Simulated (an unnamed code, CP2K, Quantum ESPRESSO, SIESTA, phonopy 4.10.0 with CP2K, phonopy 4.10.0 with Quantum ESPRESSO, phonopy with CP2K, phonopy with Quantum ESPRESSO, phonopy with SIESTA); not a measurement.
# SiTe2 (P-6m2): modes at Γ in several programs, part 2 of 3

Is this structure of SiTe2 (P-6m2) stable at the zone centre, and do the programs agree?

unnamed code; DFT LDA, scalar-relativistic, plane waves, PAW (first level; the others are named where they enter).

So far, highest optical zone-centre mode (no LO-TO term) (cm⁻¹): step 5 (linear response in the unnamed code) 184.

## (6) Relaxing the cell, Quantum ESPRESSO LDA

A level has its own equilibrium cell, which is sought here; levels that aren't relaxed below take the first one's cell. Plane waves with GBRV ultrasoft potentials: the basis doesn't move with the atoms and converges with the cutoff.

This step: DFT LDA, plane waves, GBRV ultrasoft pseudopotentials (Quantum ESPRESSO 7.5).

Contents of relax.py:

```python
import os
import numpy as np
from ase.io import read, write
from ase.calculators.espresso import Espresso, EspressoProfile
from ase.constraints import FixSymmetry
from ase.optimize import BFGS
from ase.filters import FrechetCellFilter

def calculator(label):
    return Espresso(profile=EspressoProfile(command='mpirun -n 2 pw.x -nk 2', pseudo_dir=os.path.abspath('pseudo')), directory=label,
                    pseudopotentials={'Si': 'Si.upf', 'Te': 'Te.upf'}, kpts=(12, 12, 1),
                    input_data=dict(ecutwfc=40.0, ecutrho=240.0, occupations='smearing', smearing='fd', degauss=0.00735, conv_thr=1e-10,
                                    mixing_beta=0.7, electron_maxstep=200, tprnfor=True, tstress=True))

atoms = read('POSCAR')
atoms.set_constraint(FixSymmetry(atoms, symprec=1e-3))
atoms.calc = calculator('relax')
opt = BFGS(FrechetCellFilter(atoms, mask=[1, 1, 0, 0, 0, 1]), trajectory='relax.traj')
if not opt.run(fmax=0.002, steps=80):
    raise RuntimeError('relaxation not converged')
print('cell', atoms.cell.cellpar().round(4), 'volume per atom', round(atoms.get_volume() / len(atoms), 4))
```

Contents of POSCAR:

```
Si Te
 1.0000000000000000
     3.4951620358472852    0.0000000000000000   -0.0000000000000000
    -1.7475810179236426    3.0268991133866856    0.0000000000000000
    -0.0000000000000000   -0.0000000000000000   31.0000000000000000
 Si  Te 
   1   2
Direct
  0.3333333333333333  0.6666666666666665  0.3225806451666667
  0.6666666666666665  0.3333333333333333  0.3833216943137769
  0.6666666666666665  0.3333333333333333  0.2618395960195565
```

Started as:

```console
$ python relax.py
```

Log:

```text
[clock times left out]
Step          Energy          fmax
BFGS:    0     -852.357014        0.063035
BFGS:    1     -852.357151        0.054335
BFGS:    2     -852.357517        0.005982
BFGS:    3     -852.357519        0.005972
BFGS:    4     -852.357527        0.003128
BFGS:    5     -852.357542        0.000889
cell [  3.5035   3.5035  31.      90.      90.     120.    ] volume per atom 109.8426
```

The steps of the relaxation:

| step | energy less that of the first step (eV) | largest force (eV/Å) | volume (Å³) |
| --- | --- | --- | --- |
| 1 | 0.0000 | 0.0339 | 327.96 |
| 2 | -0.0001 | 0.0279 | 328.16 |
| 3 | -0.0005 | 0.0060 | 329.32 |
| 4 | -0.0005 | 0.0060 | 329.35 |
| 5 | -0.0005 | 0.0031 | 329.50 |
| 6 | -0.0005 | 0.0009 | 329.53 |

| cell as run | before | after | change |
| --- | --- | --- | --- |
| a (Å) | 3.495 | 3.503 | +0.2 % |
| b (Å) | 3.495 | 3.503 | +0.2 % |

Final coordinates:

```cif
data_structure
_symmetry_space_group_name_H-M 'P 1'
_symmetry_Int_Tables_number 1
_cell_length_a 3.5035
_cell_length_b 3.5035
_cell_length_c 31.0000
_cell_angle_alpha 90.000
_cell_angle_beta 90.000
_cell_angle_gamma 120.000
_cell_volume 329.53
loop_
_atom_site_label
_atom_site_type_symbol
_atom_site_fract_x
_atom_site_fract_y
_atom_site_fract_z
_atom_site_occupancy
Si1 Si 0.33333 0.66667 0.32258 1
Te2 Te 0.66667 0.33333 0.38339 1
Te3 Te 0.66667 0.33333 0.26177 1
```

Numbers from this step:

```
area per atom : 3.543 Å²
```

The free energy falls by 0.2 meV an atom, and the optimiser's largest gradient, the cell's included, ends at 8.9e-4 eV/Å.

## (7) Displaced cells, Quantum ESPRESSO LDA (own cell)

At the zone centre all cells move alike, so single atoms of the unit cell are moved, by 0.02 Å along the few directions that symmetry leaves unlike. In this tall cell the chosen directions point almost along c, so the in-plane shifts are only some thousandths of an Å and the in-plane and shear modes carry more noise.

Contents of forces.py:

```python
import os
import numpy as np
from ase.io import read, write
from ase.calculators.espresso import Espresso, EspressoProfile
from glob import glob

def calculator(label):
    return Espresso(profile=EspressoProfile(command='mpirun -n 2 pw.x -nk 2', pseudo_dir=os.path.abspath('pseudo')), directory=label,
                    pseudopotentials={'Si': 'Si.upf', 'Te': 'Te.upf'}, kpts=(12, 12, 1),
                    input_data=dict(ecutwfc=40.0, ecutrho=240.0, occupations='smearing', smearing='fd', degauss=0.00735, conv_thr=1e-10,
                                    mixing_beta=0.7, electron_maxstep=200, tprnfor=True, tstress=False))

forces = []
for name in sorted(glob('POSCAR-*')):
    atoms = read(name, format='vasp')
    atoms.calc = calculator(name.replace('POSCAR', 'disp'))
    forces.append(atoms.get_forces())
    print(name, 'energy', round(atoms.get_potential_energy(), 6), 'eV  largest force', round(float(abs(forces[-1]).max()), 5), 'eV/A', flush=True)
np.save('forces.npy', np.array(forces))
```

Contents of POSCAR:

```
Si Te
 1.0000000000000000
     3.5034811879442396    0.0000000000000000    0.0000000000000000
    -1.7517405939721198    3.0341037104405948    0.0000000000000000
     0.0000000000000000    0.0000000000000000   31.0000000000000000
 Si  Te 
   1   2
Direct
  0.3333333333333331  0.6666666666666665  0.3225806000000000
  0.6666666666666665  0.3333333333333333  0.3833921500000000
  0.6666666666666665  0.3333333333333333  0.2617690499999999
```

Contents of displace.py:

```python
import phonopy
from phonopy.interface.calculator import read_crystal_structure, write_supercells_with_displacements

cell, info = read_crystal_structure('POSCAR', interface_mode='vasp')
ph = phonopy.Phonopy(cell, supercell_matrix=[1, 1, 1], primitive_matrix='P')
ph.generate_displacements(distance=0.02)
write_supercells_with_displacements('vasp', ph.supercell, ph.supercells_with_displacements)
ph.save('phonopy_disp.yaml')
print(len(ph.supercells_with_displacements), 'displaced supercells of', len(ph.supercell), 'atoms')
```

Started as:

```console
$ python displace.py
$ python forces.py
```

Log:

```text
POSCAR-001 energy -852.35691 eV  largest force 0.06178 eV/A
POSCAR-002 energy -852.356671 eV  largest force 0.08616 eV/A
POSCAR-003 energy -852.356656 eV  largest force 0.0907 eV/A
```

The largest force components lie between 0.062 and 0.091 eV/Å.

## (8) From forces to phonons, Quantum ESPRESSO LDA (own cell)

Forces over shifts give the constants, symmetry fills in the rest, and the drift of the forces is removed so that the acoustic modes vanish at Γ.

Contents of phonons.py:

```python
import numpy as np
import phonopy

ph = phonopy.load('phonopy_disp.yaml', produce_fc=False, is_nac=False)
f = np.load('forces.npy')
ph.forces = f - f.mean(axis=1, keepdims=True)
ph.produce_force_constants()
ph.symmetrize_force_constants()
ph.run_qpoints([[0, 0, 0]])
print('THz', np.round(ph.qpoints.frequencies[0], 3))
ph.set_irreps([0, 0, 0], degeneracy_tolerance=0.05)
ph.show_irreps()
```

Started as:

```console
$ python phonons.py
```

Log:

```text
THz [-0.     0.     0.     1.757  1.757  3.75   5.143  5.143  5.482]

-------------------------------
  Irreducible representations
-------------------------------
q-point: [0. 0. 0.]
Point group: -6m2
Point group at q-point: -6m2

Original rotation matrices:

     1         2         3         4         5         6
 --------  --------  --------  --------  --------  --------
  1  0  0  -1  1  0   0 -1  0   1  0  0  -1  1  0   0 -1  0
  0  1  0  -1  0  0   1 -1  0   0  1  0  -1  0  0   1 -1  0
  0  0  1   0  0 -1   0  0  1   0  0 -1   0  0  1   0  0 -1

     7         8         9        10        11        12
 --------  --------  --------  --------  --------  --------
  0 -1  0   1  0  0  -1  1  0   0 -1  0   1  0  0  -1  1  0
 -1  0  0   1 -1  0   0  1  0  -1  0  0   1 -1  0   0  1  0
  0  0 -1   0  0  1   0  0 -1   0  0  1   0  0 -1   0  0  1

Transformation matrix:

 1.000  0.000  0.000
 0.000  1.000  0.000
 0.000  0.000  1.000

Rotation matrices after transformation matrix:

     E        S3        C3        sgh       C3        S3
 --------  --------  --------  --------  --------  --------
  1  0  0  -1  1  0   0 -1  0   1  0  0  -1  1  0   0 -1  0
  0  1  0  -1  0  0   1 -1  0   0  1  0  -1  0  0   1 -1  0
  0  0  1   0  0 -1   0  0  1   0  0 -1   0  0  1   0  0 -1

    C'2       sgv       C'2       sgv       C'2       sgv
 --------  --------  --------  --------  --------  --------
  0 -1  0   1  0  0  -1  1  0   0 -1  0   1  0  0  -1  1  0
 -1  0  0   1 -1  0   0  1  0  -1  0  0   1 -1  0   0  1  0
  0  0 -1   0  0  1   0  0 -1   0  0  1   0  0 -1   0  0  1

Character table:

  1 (   0.000): Not found. Try adjusting tolerance value in IRREPS.
    ( 3,   0.0) ( 2, 180.0) ( 0,   0.0) ( 1,   0.0) ( 0,   0.0) ( 2, 180.0)
    ( 1, 180.0) ( 1,   0.0) ( 1, 180.0) ( 1,   0.0) ( 1, 180.0) ( 1,   0.0)

  4 (   1.757): E''
    ( 2,   0.0) ( 1,   0.0) ( 1, 180.0) ( 2, 180.0) ( 1, 180.0) ( 1,   0.0)
    ( 0,   0.0) ( 0,   0.0) ( 0,   0.0) ( 0,   0.0) ( 0,   0.0) ( 0,   0.0)

  6 (   3.750): A1'
    ( 1,   0.0) ( 1,   0.0) ( 1,   0.0) ( 1,   0.0) ( 1,   0.0) ( 1,   0.0)
    ( 1,   0.0) ( 1,   0.0) ( 1,   0.0) ( 1,   0.0) ( 1,   0.0) ( 1,   0.0)

  7 (   5.143): E'
    ( 2,   0.0) ( 1, 180.0) ( 1, 180.0) ( 2,   0.0) ( 1, 180.0) ( 1, 180.0)
    ( 0,   0.0) ( 0,   0.0) ( 0,   0.0) ( 0,   0.0) ( 0,   0.0) ( 0,   0.0)

  9 (   5.482): A2''
    ( 1,   0.0) ( 1, 180.0) ( 1,   0.0) ( 1, 180.0) ( 1,   0.0) ( 1, 180.0)
    ( 1, 180.0) ( 1,   0.0) ( 1, 180.0) ( 1,   0.0) ( 1, 180.0) ( 1,   0.0)
```

Worked out from the results:

```
highest optical zone-centre mode (no LO-TO term) : 182.9 cm⁻¹
lowest optical zone-centre mode                  : 58.61 cm⁻¹
```

No LO-TO term; unit eigenvectors of the mass-weighted matrix. The modes at Γ (shares of kinetic energy by element, %):

| mode | frequency (cm⁻¹) | Si % | Te % |
| --- | --- | --- | --- |
| 1 | 0.0 | 10 | 90 |
| 2 | 0.0 | 10 | 90 |
| 3 | 0.0 | 10 | 90 |
| 4 | 58.6 | 0 | 100 |
| 5 | 58.6 | 0 | 100 |
| 6 | 125.1 | 0 | 100 |
| 7 | 171.6 | 90 | 10 |
| 8 | 171.6 | 90 | 10 |
| 9 | 182.9 | 90 | 10 |

The highest optical mode goes from 183.7 cm⁻¹ in the first level to 182.9 cm⁻¹, in a cell 0.5 % larger.

## (9) Side by side: unnamed-code LDA and Quantum ESPRESSO LDA GBRV ultrasoft 40 (own cell)

Modes are matched by rank at each shared wavevector, so modes of unlike symmetry can be paired where their order differs.

Worked out from the results:

```
root-mean-square difference : 0.73 cm⁻¹
largest difference          : 1.09 cm⁻¹
```

Mode numbers are those of the first run; the acoustic modes at Γ are left out. Frequencies side by side, by row:

| q (reciprocal lattice) | mode | unnamed-code LDA (cm⁻¹) | Quantum ESPRESSO LDA GBRV ultrasoft 40 (own cell) (cm⁻¹) |
| --- | --- | --- | --- |
| 0 0 0 | 4 | 58.58 | 58.61 |
| 0 0 0 | 5 | 58.58 | 58.61 |
| 0 0 0 | 6 | 125.2 | 125.1 |
| 0 0 0 | 7 | 170.5 | 171.6 |
| 0 0 0 | 8 | 170.5 | 171.6 |
| 0 0 0 | 9 | 183.7 | 182.9 |

The largest difference on the solved modes is 1.09 cm⁻¹, 0.59 % of the first level's highest frequency.

## (10) Relaxing the atoms, CP2K LDA DZVP-MOLOPT-SR-GTH

The cell is kept, and the atoms are brought to rest at this level, so that the force constants belong to its own geometry. Gaussian orbitals (DZVP-MOLOPT-SR-GTH) carry the states and a plane-wave grid the density; both limit the forces.

This step: DFT LDA, Gaussian and plane waves, DZVP-MOLOPT-SR-GTH basis, GTH pseudopotentials (CP2K 2026.2).

Contents of relax.py:

```python
import os
import numpy as np
from ase.io import read, write
from ase.units import Rydberg
from ase.calculators.cp2k import CP2K
from ase.constraints import FixSymmetry
from ase.optimize import BFGS

INP = '''&FORCE_EVAL
 &DFT
  &XC
   &XC_FUNCTIONAL PADE
   &END
  &END
  &MGRID
   REL_CUTOFF 60
  &END
  &QS
   EPS_DEFAULT 1E-12
  &END
  &KPOINTS
   SCHEME MONKHORST-PACK 12 12 1
   GAMMA_CENTERED T
  &END
  &SCF
   EPS_SCF 2E-8
   SCF_GUESS ATOMIC
   ADDED_MOS 8
   &DIAGONALIZATION
   &END
   &MIXING
    METHOD BROYDEN_MIXING
    ALPHA 0.2
    NBUFFER 10
   &END
   &SMEAR
    METHOD FERMI_DIRAC
    ELECTRONIC_TEMPERATURE 1160
   &END
  &END
 &END
&END'''

def calculator(label):
    return CP2K(command='mpirun -n 2 cp2k.psmp -s', label=label, xc=None, basis_set='DZVP-MOLOPT-SR-GTH', basis_set_file='BASIS_MOLOPT',
                potential_file='GTH_POTENTIALS', pseudo_potential='GTH-PADE', cutoff=500 * Rydberg, max_scf=200,
                stress_tensor=False, print_level='MEDIUM', inp=INP)

atoms = read('POSCAR')
atoms.set_constraint(FixSymmetry(atoms, symprec=1e-3))
atoms.calc = calculator('relax')
opt = BFGS(atoms, trajectory='relax.traj')
if not opt.run(fmax=0.002, steps=80):
    raise RuntimeError('relaxation not converged')
print('cell', atoms.cell.cellpar().round(4), 'volume per atom', round(atoms.get_volume() / len(atoms), 4))
```

Contents of POSCAR:

```
Si Te
 1.0000000000000000
     3.4951620358472852    0.0000000000000000   -0.0000000000000000
    -1.7475810179236426    3.0268991133866856    0.0000000000000000
    -0.0000000000000000   -0.0000000000000000   31.0000000000000000
 Si  Te 
   1   2
Direct
  0.3333333333333333  0.6666666666666665  0.3225806451666667
  0.6666666666666665  0.3333333333333333  0.3833216943137769
  0.6666666666666665  0.3333333333333333  0.2618395960195565
```

Started as:

```console
$ python relax.py
```

Log:

```text
[clock times left out]
Step          Energy          fmax
BFGS:    0     -554.757748        0.033656
BFGS:    1     -554.757779        0.030146
BFGS:    2     -554.757905        0.000361
cell [  3.4952   3.4952  31.      90.      90.     120.    ] volume per atom 109.3215
```

No atom moved by 0.005 Å in the relaxation.

Worked out from the results:

| Property | Result |
| --- | --- |
| area per atom | 3.527 Å² |

The free energy falls by 0.1 meV an atom, and the optimiser's largest gradient ends at 3.6e-4 eV/Å.

## (11) Forces on displaced atoms, CP2K LDA DZVP-MOLOPT-SR-GTH

In this tall cell the chosen directions point almost along c, so the in-plane shifts are only some thousandths of an Å and the in-plane and shear modes carry more noise.

Contents of forces.py:

```python
import os
import numpy as np
from ase.io import read, write
from ase.units import Rydberg
from ase.calculators.cp2k import CP2K
from glob import glob

INP = '''&FORCE_EVAL
 &DFT
  &XC
   &XC_FUNCTIONAL PADE
   &END
  &END
  &MGRID
   REL_CUTOFF 60
  &END
  &QS
   EPS_DEFAULT 1E-12
  &END
  &KPOINTS
   SCHEME MONKHORST-PACK 12 12 1
   GAMMA_CENTERED T
  &END
  &SCF
   EPS_SCF 2E-8
   SCF_GUESS ATOMIC
   ADDED_MOS 8
   &DIAGONALIZATION
   &END
   &MIXING
    METHOD BROYDEN_MIXING
    ALPHA 0.2
    NBUFFER 10
   &END
   &SMEAR
    METHOD FERMI_DIRAC
    ELECTRONIC_TEMPERATURE 1160
   &END
  &END
 &END
&END'''

def calculator(label):
    return CP2K(command='mpirun -n 2 cp2k.psmp -s', label=label, xc=None, basis_set='DZVP-MOLOPT-SR-GTH', basis_set_file='BASIS_MOLOPT',
                potential_file='GTH_POTENTIALS', pseudo_potential='GTH-PADE', cutoff=500 * Rydberg, max_scf=200,
                stress_tensor=False, print_level='MEDIUM', inp=INP)

forces = []
for name in sorted(glob('POSCAR-*')):
    atoms = read(name, format='vasp')
    atoms.calc = calculator(name.replace('POSCAR', 'disp'))
    forces.append(atoms.get_forces())
    print(name, 'energy', round(atoms.get_potential_energy(), 6), 'eV  largest force', round(float(abs(forces[-1]).max()), 5), 'eV/A', flush=True)
    atoms.calc.close()
np.save('forces.npy', np.array(forces))
```

Contents of POSCAR:

```
Si Te
 1.0000000000000000
     3.4951620101948366    0.0000000000000000    0.0000000000000000
    -1.7475810050974185    3.0268990911710136    0.0000000000000000
     0.0000000000000000    0.0000000000000000   31.0000000000000000
 Si  Te 
   1   2
Direct
  0.3333333333333333  0.6666666666666667  0.3225806000000000
  0.6666666666666666  0.3333333333333334  0.3834703500000000
  0.6666666666666666  0.3333333333333334  0.2616908500000000
```

displace.py is that of step 7.

Started as:

```console
$ python displace.py
$ python forces.py
```

Log:

```text
POSCAR-001 energy -554.75737 eV  largest force 0.05315 eV/A
POSCAR-002 energy -554.757092 eV  largest force 0.08084 eV/A
POSCAR-003 energy -554.757034 eV  largest force 0.08811 eV/A
```

The largest force components lie between 0.053 and 0.088 eV/Å.

## (12) From forces to phonons, CP2K LDA DZVP-MOLOPT-SR-GTH

phonons.py is that of step 8.

Started as:

```console
$ python phonons.py
```

Log:

```text
THz [-0.    -0.     0.     1.771  1.771  3.703  5.084  5.084  5.086]

-------------------------------
  Irreducible representations
-------------------------------
q-point: [0. 0. 0.]
Point group: -6m2
Point group at q-point: -6m2

Original rotation matrices:

     1         2         3         4         5         6
 --------  --------  --------  --------  --------  --------
  1  0  0  -1  1  0   0 -1  0   1  0  0  -1  1  0   0 -1  0
  0  1  0  -1  0  0   1 -1  0   0  1  0  -1  0  0   1 -1  0
  0  0  1   0  0 -1   0  0  1   0  0 -1   0  0  1   0  0 -1

     7         8         9        10        11        12
 --------  --------  --------  --------  --------  --------
  0 -1  0   1  0  0  -1  1  0   0 -1  0   1  0  0  -1  1  0
 -1  0  0   1 -1  0   0  1  0  -1  0  0   1 -1  0   0  1  0
  0  0 -1   0  0  1   0  0 -1   0  0  1   0  0 -1   0  0  1

Transformation matrix:

 1.000  0.000  0.000
 0.000  1.000  0.000
 0.000  0.000  1.000

Rotation matrices after transformation matrix:

     E        S3        C3        sgh       C3        S3
 --------  --------  --------  --------  --------  --------
  1  0  0  -1  1  0   0 -1  0   1  0  0  -1  1  0   0 -1  0
  0  1  0  -1  0  0   1 -1  0   0  1  0  -1  0  0   1 -1  0
  0  0  1   0  0 -1   0  0  1   0  0 -1   0  0  1   0  0 -1

    C'2       sgv       C'2       sgv       C'2       sgv
 --------  --------  --------  --------  --------  --------
  0 -1  0   1  0  0  -1  1  0   0 -1  0   1  0  0  -1  1  0
 -1  0  0   1 -1  0   0  1  0  -1  0  0   1 -1  0   0  1  0
  0  0 -1   0  0  1   0  0 -1   0  0  1   0  0 -1   0  0  1

Character table:

  1 (  -0.000): Not found. Try adjusting tolerance value in IRREPS.
    ( 3,   0.0) ( 2, 180.0) ( 0,   0.0) ( 1,   0.0) ( 0,   0.0) ( 2, 180.0)
    ( 1, 180.0) ( 1,   0.0) ( 1, 180.0) ( 1,   0.0) ( 1, 180.0) ( 1,   0.0)

  4 (   1.771): E''
    ( 2,   0.0) ( 1,   0.0) ( 1, 180.0) ( 2, 180.0) ( 1, 180.0) ( 1,   0.0)
    ( 0,   0.0) ( 0,   0.0) ( 0,   0.0) ( 0,   0.0) ( 0,   0.0) ( 0,   0.0)

  6 (   3.703): A1'
    ( 1,   0.0) ( 1,   0.0) ( 1,   0.0) ( 1,   0.0) ( 1,   0.0) ( 1,   0.0)
    ( 1,   0.0) ( 1,   0.0) ( 1,   0.0) ( 1,   0.0) ( 1,   0.0) ( 1,   0.0)

  7 (   5.084): Not found. Try adjusting tolerance value in IRREPS.
    ( 3,   0.0) ( 2, 180.0) ( 0,   0.0) ( 1,   0.0) ( 0,   0.0) ( 2, 180.0)
    ( 1, 180.0) ( 1,   0.0) ( 1, 180.0) ( 1,   0.0) ( 1, 180.0) ( 1,   0.0)
```

Numbers from this step:

| Item | Value |
| --- | --- |
| highest optical zone-centre mode (no LO-TO term) | 169.7 cm⁻¹ |
| lowest optical zone-centre mode | 59.06 cm⁻¹ |

No LO-TO term; unit eigenvectors of the mass-weighted matrix. The modes at Γ (shares of kinetic energy by element, %):

| mode | frequency (cm⁻¹) | Si % | Te % |
| --- | --- | --- | --- |
| 1 | 0.0 | 10 | 90 |
| 2 | 0.0 | 10 | 90 |
| 3 | 0.0 | 10 | 90 |
| 4 | 59.1 | 0 | 100 |
| 5 | 59.1 | 0 | 100 |
| 6 | 123.5 | 0 | 100 |
| 7 | 169.6 | 90 | 10 |
| 8 | 169.6 | 90 | 10 |
| 9 | 169.6 | 90 | 10 |

The highest optical mode goes from 184 cm⁻¹ in the first level to 170 cm⁻¹ in the same cell.

## (13) The two compared: unnamed-code LDA and CP2K LDA DZVP-MOLOPT-SR-GTH 500

Modes are paired by rank here, not by symmetry.

Numbers from this step:

| Item | Value |
| --- | --- |
| root-mean-square difference | 5.82 cm⁻¹ |
| largest difference | 14.09 cm⁻¹ |

Mode numbers are those of the first run; the acoustic modes at Γ are left out. Frequencies side by side, by row:

| q (reciprocal lattice) | mode | unnamed-code LDA (cm⁻¹) | CP2K LDA DZVP-MOLOPT-SR-GTH 500 (cm⁻¹) |
| --- | --- | --- | --- |
| 0 0 0 | 4 | 58.58 | 59.06 |
| 0 0 0 | 5 | 58.58 | 59.06 |
| 0 0 0 | 6 | 125.2 | 123.5 |
| 0 0 0 | 7 | 170.5 | 169.6 |
| 0 0 0 | 8 | 170.5 | 169.6 |
| 0 0 0 | 9 | 183.7 | 169.7 |

The largest difference on the solved modes is 14.1 cm⁻¹, 7.7 % of the first level's highest frequency, between 184 and 170 cm⁻¹ as paired by rank.

[end of part 2 of 3]

[Host names and launcher messages were left out of these logs when they were recorded.]

[Logs are printed without paths, hosts, clocks, repeated set-up lines and the standing remarks that a program may print on its own settings, such as how far it seeks lower states.]

[Hosts, paths, dates, database ids (printed as entryN), source tags and the programs' standing remarks are cut or masked in the printed files.]
